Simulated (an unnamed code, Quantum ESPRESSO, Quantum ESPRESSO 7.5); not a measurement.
# STM maps of 1T-TiSe2, 1 layer

What would a tunnelling microscope show on 1T-TiSe2, 1 layer at either bias?

Program: Quantum ESPRESSO 7.5. Level of theory: plane-wave DFT, PBE, GBRV ultrasoft pseudopotentials (geometry and cross-check by the unnamed code with PAW datasets; geometry under PBE). Results are calculated unless marked as measured.

## 1. Starting point

The cell holds 3 atoms: 2 Se and 1 Ti. Cell: a = 3.540 Å, b = 3.540 Å, c = 19.405 Å, α = 90.0°, β = 90.0°, γ = 120.0°. It derives from TiSe2. Vacuum lies along c.

## 2. Relaxation with the unnamed code

A relaxation in the unnamed code fixes the structure of this slab for the runs on it.

Contents of input.yaml:

```yaml
crystal:
  lattice:
    - [3.54, 0.0, 0.0]
    - [-1.77, 3.0657299294, 0.0]
    - [0.0, 0.0, 19.4049375912]
  atoms:
    - { symbol: Se, position: [0.6666666667, 0.3333333333, 0.4122662061] }
    - { symbol: Ti, position: [0.0, 0.0, 0.5] }
    - { symbol: Se, position: [0.3333333333, 0.6666666667, 0.5877337939] }
kpoints:
  mp_grid: { grid: [12, 12, 1] }
hamiltonian:
  xc: pbe
scf:
  occupations: { method: fermi_dirac, width: 0.05 }
  convergence: { dr2_threshold: 1.0e-08 }
relax:
  f_tol: 0.02
output:
  write_potential: true
  write_density: true
  volumetric_format: npy
```

Launch:

```sh
$ dft run input.yaml --threads 4 --pin off --max-ram 8192MiB --backend cpu --events-out ev --progress --plain --runs-dir out
```

Numbers of over 12 decimals in the logs are rounded to 6 here.

Log:

```text
Engine: dft, aarch64-unknown-linux-gnu
Pseudopotentials: kind: paw
Pseudopotential: Se, paw, valence charge 16, recommended cutoff 420 eV (normal), Se.paw
Pseudopotential: Ti, paw, valence charge 12, recommended cutoff 420 eV (normal), Ti.paw
Functional definition: PBE
  parameter kappa = 0.804
  parameter beta = 0.066725
  exchange = pbe_x(kappa = kappa, mu = beta*pi^2/3)
  correlation = pbe_c(beta = beta)
Crystal: 3 atoms, lattice volume = 210.596 Å³
Basis set: ecut = 420 eV, 4091 PW (Γ), exchange–correlation on 48×48×270 points (8 copies of the dense FFT grid, shifted against one another)
Bands: 27, of which v1, the nominal top of the filled ones, is band 22 counted from 1 (21 counted from 0)
Symmetry: 12 space group operations
Space group: P-3m1 (ITA 164), of the structure as read, at distance tolerance 5.9e-5 Å
k-points: 19 of 144
Non-local potential: Se, projectors of the file, l = 0: 2, l = 1: 2, l = 2: 3, l = 3: 1
Non-local potential: Ti, projectors of the file, l = 0: 3, l = 1: 2, l = 2: 3, l = 3: 1
PAW form: soft (Blöchl's): semilocal exchange-correlation on the pseudo side does not see the compensation charge
PAW one-centre angular grid: Se, 590 points (default); XC on 64 Gauss nodes
PAW one-centre angular grid: Ti, 590 points (default); XC on 64 Gauss nodes
Initial density: superposition of atomic densities (neutral atoms: chi_scale 0, normalization atom), corrected by the library's trained network
Initial wavefunctions: pseudopotential atomic-orbital guess
Functional: x = pbe(κ = 0.804, μ = 0.219515), c = pbe(β = 0.066725)
SCF iter   1: F=—  HF=-13440.968838 eV  |F-HF|=—  |Δ(HF+E_count)|=         —  Δρ=9.41e-4  dr2=1.62e-3  ethr=1.77e-3  ⟨swp⟩=7.7  Hψ=2376  notcnv=0
preconditioner: auto → LDOS  [insulator: Δε(μ)=0.127 eV  Ē_g=6.619 eV  σ=0.050 eV  W_gap=0.55  n_scr=30 (ndim 8)  ℏωp=10.2 eV  f_vac=0.651  D(μ)=0.80/eV (n_scr^D=4)  ε∞_Penn≈3.4  β→1.0]
SCF iter   2: F=—  HF=-13440.970517 eV  |F-HF|=—  |Δ(HF+E_count)|=   1.68e-3  Δρ=3.68e-4  dr2=2.39e-4  ethr=3.69e-6  ⟨swp⟩=2.8  Hψ=1144  notcnv=0
SCF iter   3: F=—  HF=-13440.970445 eV  |F-HF|=—  |Δ(HF+E_count)|=   7.15e-5  Δρ=1.15e-4  dr2=2.78e-5  ethr=5.44e-7  ⟨swp⟩=2.5  Hψ=995  notcnv=0
SCF iter   4: F=—  HF=-13440.970482 eV  |F-HF|=—  |Δ(HF+E_count)|=   3.65e-5  Δρ=5.24e-5  dr2=8.01e-6  ethr=6.31e-8  ⟨swp⟩=2.1  Hψ=937  notcnv=0
SCF iter   5: F=—  HF=-13440.970509 eV  |F-HF|=—  |Δ(HF+E_count)|=   2.75e-5  Δρ=1.13e-5  dr2=1.20e-6  ethr=1.82e-8  ⟨swp⟩=2.3  Hψ=639  notcnv=0
SCF iter   6: F=—  HF=-13440.970509 eV  |F-HF|=—  |Δ(HF+E_count)|=   2.75e-8  Δρ=3.24e-6  dr2=2.95e-8  ethr=2.72e-9  ⟨swp⟩=2.0  Hψ=636  notcnv=0
SCF iter   7: F=-13440.970509 eV  HF=-13440.970509 eV  |F-HF|=3.59e-8  |Δ(HF+E_count)|=   4.51e-8  Δρ=1.25e-6  dr2=1.88e-9  ethr=2.27e-11  ⟨swp⟩=9.1  Hψ=3099  notcnv=0
SCF 1 converged in 7 iterations: F = -13440.970509 eV  dr2 = 1.88e-9
  greatest PAW one-centre occupation: 1.000 electrons in one spin orbital (limit 2), on the Se atom at site 2 (counted from 0), in its partial waves of l = 2
relax step   1: F+E_penalty+E_count = -13440.97050910 eV  Δ(F+E_penalty+E_count) = +0.000e0 eV  max|allowed force component| = 1.393e0 eV/Å  Δτ_max = 0.0000 Å  (7 SCF iters, accepted)
Initial density: handed on by an earlier stage of this run
Initial wavefunctions: those handed on with the density
iter 1 solved again at ethr=6.08e-4 eV; its pass at ethr=3.10e-3 eV (dr2=2.67e-1 eV) is discarded
SCF iter   1: F=—  HF=-13441.207288 eV  |F-HF|=—  |Δ(HF+E_count)|=         —  Δρ=7.15e-3  dr2=2.68e-1  ethr=6.08e-4  ⟨swp⟩=1.4  Hψ=2170  notcnv=0
preconditioner: auto → LDOS  [metal: Δε(μ)=0.093 eV  Ē_g=6.977 eV  σ=0.050 eV  W_gap=0.41  n_scr=30 (ndim 8)  ℏωp=10.2 eV  f_vac=0.674  D(μ)=0.86/eV (n_scr^D=4)  β→1.0]
SCF iter   2: F=—  HF=-13441.260051 eV  |F-HF|=—  |Δ(HF+E_count)|=   5.28e-2  Δρ=1.06e-2  dr2=6.95e-1  ethr=6.08e-4  ⟨swp⟩=3.0  Hψ=763  notcnv=0  recentre
SCF iter   3: F=—  HF=-13441.178055 eV  |F-HF|=—  |Δ(HF+E_count)|=   8.20e-2  Δρ=2.42e-3  dr2=3.23e-2  ethr=6.08e-4  ⟨swp⟩=2.4  Hψ=799  notcnv=0
SCF iter   4: F=—  HF=-13441.174683 eV  |F-HF|=—  |Δ(HF+E_count)|=   3.37e-3  Δρ=2.12e-4  dr2=1.44e-4  ethr=7.35e-5  ⟨swp⟩=2.0  Hψ=762  notcnv=0
SCF iter   5: F=—  HF=-13441.174618 eV  |F-HF|=—  |Δ(HF+E_count)|=   6.54e-5  Δρ=7.60e-5  dr2=1.42e-5  ethr=3.27e-7  ⟨swp⟩=4.0  Hψ=1110  notcnv=0
SCF iter   6: F=—  HF=-13441.174621 eV  |F-HF|=—  |Δ(HF+E_count)|=   3.19e-6  Δρ=2.48e-5  dr2=1.30e-6  ethr=3.22e-8  ⟨swp⟩=2.0  Hψ=665  notcnv=0
SCF iter   7: F=—  HF=-13441.174648 eV  |F-HF|=—  |Δ(HF+E_count)|=   2.73e-5  Δρ=6.61e-6  dr2=6.12e-8  ethr=2.95e-9  ⟨swp⟩=2.5  Hψ=845  notcnv=0
SCF iter   8: F=-13441.174649 eV  HF=-13441.174649 eV  |F-HF|=1.00e-8  |Δ(HF+E_count)|=   1.67e-7  Δρ=1.32e-6  dr2=2.96e-9  ethr=2.27e-11  ⟨swp⟩=9.6  Hψ=3235  notcnv=0
SCF 2 converged in 8 iterations: F = -13441.174649 eV  dr2 = 2.96e-9
relax step   2: F+E_penalty+E_count = -13441.17464857 eV  Δ(F+E_penalty+E_count) = -2.041e-1 eV  max|allowed force component| = 4.302e-1 eV/Å  Δτ_max = 0.1950 Å  (8 SCF iters, accepted)
SCF iter   1: F=—  HF=-13441.193437 eV  |F-HF|=—  |Δ(HF+E_count)|=         —  Δρ=1.62e-3  dr2=1.39e-2  ethr=2.29e-4  ⟨swp⟩=3.1  Hψ=1088  notcnv=0
preconditioner: auto → LDOS  [metal: Δε(μ)=0.060 eV  Ē_g=7.024 eV  σ=0.050 eV  W_gap=0.27  n_scr=30 (ndim 8)  ℏωp=10.2 eV  f_vac=0.667  D(μ)=0.94/eV (n_scr^D=4)  β→1.0]
SCF iter   2: F=—  HF=-13441.195924 eV  |F-HF|=—  |Δ(HF+E_count)|=   2.49e-3  Δρ=2.46e-3  dr2=3.69e-2  ethr=3.15e-5  ⟨swp⟩=2.1  Hψ=868  notcnv=0  recentre
SCF iter   3: F=—  HF=-13441.192062 eV  |F-HF|=—  |Δ(HF+E_count)|=   3.86e-3  Δρ=4.73e-4  dr2=1.15e-3  ethr=3.15e-5  ⟨swp⟩=2.0  Hψ=722  notcnv=0
SCF iter   4: F=—  HF=-13441.191955 eV  |F-HF|=—  |Δ(HF+E_count)|=   1.07e-4  Δρ=5.41e-5  dr2=6.50e-6  ethr=2.62e-6  ⟨swp⟩=2.0  Hψ=627  notcnv=0
SCF iter   5: F=—  HF=-13441.192001 eV  |F-HF|=—  |Δ(HF+E_count)|=   4.64e-5  Δρ=1.40e-5  dr2=8.53e-7  ethr=1.48e-8  ⟨swp⟩=3.1  Hψ=1032  notcnv=0
SCF iter   6: F=—  HF=-13441.192002 eV  |F-HF|=—  |Δ(HF+E_count)|=   4.04e-7  Δρ=4.79e-6  dr2=2.92e-8  ethr=1.94e-9  ⟨swp⟩=2.0  Hψ=665  notcnv=0
SCF iter   7: F=-13441.192002 eV  HF=-13441.192002 eV  |F-HF|=3.15e-8  |Δ(HF+E_count)|=   1.16e-7  Δρ=1.84e-6  dr2=6.23e-9  ethr=2.27e-11  ⟨swp⟩=9.2  Hψ=3140  notcnv=0
SCF 3 converged in 7 iterations: F = -13441.192002 eV  dr2 = 6.23e-9
relax step   3: F+E_penalty+E_count = -13441.19200175 eV  Δ(F+E_penalty+E_count) = -1.735e-2 eV  max|allowed force component| = 3.394e-2 eV/Å  Δτ_max = 0.0378 Å  (7 SCF iters, accepted)
SCF iter   1: F=—  HF=-13441.192071 eV  |F-HF|=—  |Δ(HF+E_count)|=         —  Δρ=1.34e-4  dr2=9.50e-5  ethr=2.51e-6  ⟨swp⟩=2.0  Hψ=1019  notcnv=0
preconditioner: auto → LDOS  [metal: Δε(μ)=0.041 eV  Ē_g=6.986 eV  σ=0.050 eV  W_gap=0.19  n_scr=30 (ndim 8)  ℏωp=10.2 eV  f_vac=0.667  D(μ)=1.01/eV (n_scr^D=4)  β→1.0]
SCF iter   2: F=—  HF=-13441.192110 eV  |F-HF|=—  |Δ(HF+E_count)|=   3.91e-5  Δρ=1.81e-4  dr2=2.08e-4  ethr=2.16e-7  ⟨swp⟩=2.1  Hψ=772  notcnv=0
SCF iter   3: F=—  HF=-13441.192091 eV  |F-HF|=—  |Δ(HF+E_count)|=   1.92e-5  Δρ=2.36e-5  dr2=3.42e-6  ethr=2.16e-7  ⟨swp⟩=2.0  Hψ=627  notcnv=0
SCF iter   4: F=—  HF=-13441.192116 eV  |F-HF|=—  |Δ(HF+E_count)|=   2.50e-5  Δρ=4.38e-6  dr2=5.26e-8  ethr=7.77e-9  ⟨swp⟩=2.1  Hψ=671  notcnv=0
SCF iter   5: F=-13441.192116 eV  HF=-13441.192116 eV  |F-HF|=6.72e-9  |Δ(HF+E_count)|=   2.48e-8  Δρ=1.21e-6  dr2=4.46e-9  ethr=2.27e-11  ⟨swp⟩=10.0  Hψ=3264  notcnv=0
SCF 4 converged in 5 iterations: F = -13441.192116 eV  dr2 = 4.46e-9
relax step   4: F+E_penalty+E_count = -13441.19211586 eV  Δ(F+E_penalty+E_count) = -1.141e-4 eV  max|allowed force component| = 6.967e-5 eV/Å  Δτ_max = 0.0034 Å  (5 SCF iters, accepted)
NSCF: frozen V_eff on 19 k-points
the band table was solved once a step of the walk had ended and its energy, with any forces and stress, was formed, with the checks that follow a solve (2521 applications of the Hamiltonian). They found nothing against the state; the energy, forces and stress were not computed again (output.eigenvalues in the input reference)
SCF converged after 5 iterations
Free energy (F): -13441.192116 eV
Harris-Foulkes:  -13441.192116 eV  (|F-HF|=6.72e-9)
Internal energy: -13441.184408 eV  (E = F + TS)
E sigma→0 (E₀):  -13441.188262 eV
Entropy (-TS):   -0.007708 eV (-2.569 meV/atom)
Fermi energy:    -0.740591 eV
--- Per-component energies (eV) ---
  E_band       = -1375.207119
  E_kinetic    = 508.343655
  E_local      = -34883.218069  (includes V_loc(G=0)·N_el)
  E_nonlocal   = -1185.255288
  E_hartree    = 17117.265677
  E_xc         = -306.441952
  E_vxc        = -318.964311  (∫ρ·V_xc dr)
  E_paw        = -4868.808407  (= ΣΔE_a)
  E_vpaw       = 269.351014  (= ΣTr[D̂ρ^β])
  E_aug_tail   = -0.001096  (compensation charges beyond the density's cutoff)
  E_ewald      = 10176.931072
  E_smearing   = -0.007708  (= −TS)
  E_closure    = 0.000000  (closes the sum)
  Σ components = -13441.192116   (vs F -13441.192116, Δ=0.00e0)
--- Forces (eV/Å), atoms counted from 1 ---
  atom   1  Se     0.00000000     0.00000000     0.00006967
  atom   2  Ti     0.00000000     0.00000000     0.00000000
  atom   3  Se     0.00000000    -0.00000000    -0.00006967
  max |Σ_I F_I| component: 1.16e-18 eV/Å
--- Band table (eV; the first three rows and the last of 19) ---
  k-point 0: bands = [... 18 lower, -2.8948, -2.1172, -0.2627, -0.2627, -0.2494, -0.2494, 0.0967, 2.7547, ... 1 higher]
  k-point 1: bands = [... 18 lower, -2.8751, -1.8738, -1.1108, -0.7828, -0.1292, 0.2310, 0.3814, 2.3724, ... 1 higher]
  k-point 2: bands = [... 18 lower, -2.8346, -2.2880, -1.6397, -1.2540, -0.2389, 0.5737, 0.6417, 1.8580, ... 1 higher]
  k-point 18: bands = [... 18 lower, -4.6211, -3.3656, -2.9695, -2.9695, 0.4009, 0.7110, 0.7110, 2.1686, ... 1 higher]
--- Relaxed structure (4 steps of the walk, 4 accepted, 0 SCFs on fresh bases) ---
  F+E_penalty+E_count = -13441.19211586 eV   max|allowed force component| = 6.967e-5 eV/Å
  atoms:
    - { symbol: Se, position: [0.666667, 0.333333, 0.420195] }
    - { symbol: Ti, position: [0, 0, 0.5] }
    - { symbol: Se, position: [0.333333, 0.666667, 0.579805] }
```

Run time: 5.1 s. Hardware: 4 threads of Arm Neoverse V2, shared host; peak memory 0.55 GiB; 18 s of CPU time.

The steps of the relaxation:

| step | energy less that of the first step (eV) | largest force component (eV/Å) |
| --- | --- | --- |
| 1 | 0.0000 | 1.3925 |
| 2 | -0.2041 | 0.4302 |
| 3 | -0.2215 | 0.0339 |
| 4 | -0.2216 | 0.0001 |

Forces are held to the 12 operations that the run works with; a distortion that breaks them can't arise in this run.

The atoms that moved most (Å):

| atom | dx | dy | dz | length |
| --- | --- | --- | --- | --- |
| Se1 | 0.000 | 0.000 | 0.154 | 0.154 |
| Se3 | 0.000 | 0.000 | -0.154 | 0.154 |

Final coordinates:

```xyz
3
Lattice="3.5400 0.0000 0.0000 -1.7700 3.0657 0.0000 0.0000 0.0000 19.4049" Properties=species:S:1:pos:R:3
Se    1.7700    1.0219    8.1539
Ti    0.0000    0.0000    9.7025
Se    0.0000    2.0438   11.2511
```

The relaxation lowers the energy by 74 meV an atom.

Numbers from this step:

| Property | Result |
| --- | --- |
| free energy | -13441.1921 eV |
| energy at zero smearing | -13441.1883 eV |
| smearing term TS | 0.007708 eV |
| Fermi energy | -0.7406 eV |
| symmetry operations | 12 |

(Continued in part 2 of 4.)

[Logs are printed without paths, hosts, clocks, repeated set-up lines and the standing remarks that a program may print on its own settings, such as how far it seeks lower states.]

[Hosts, paths, dates, database ids (printed as entryN), source tags and the programs' standing remarks are cut or masked in the printed files.]

[Maps of the electrostatic potential energy from the unnamed code leave out the sawtooth potential of an applied field or a dipole correction, so their vacuum need not be flat; planar profiles and work functions include it.]
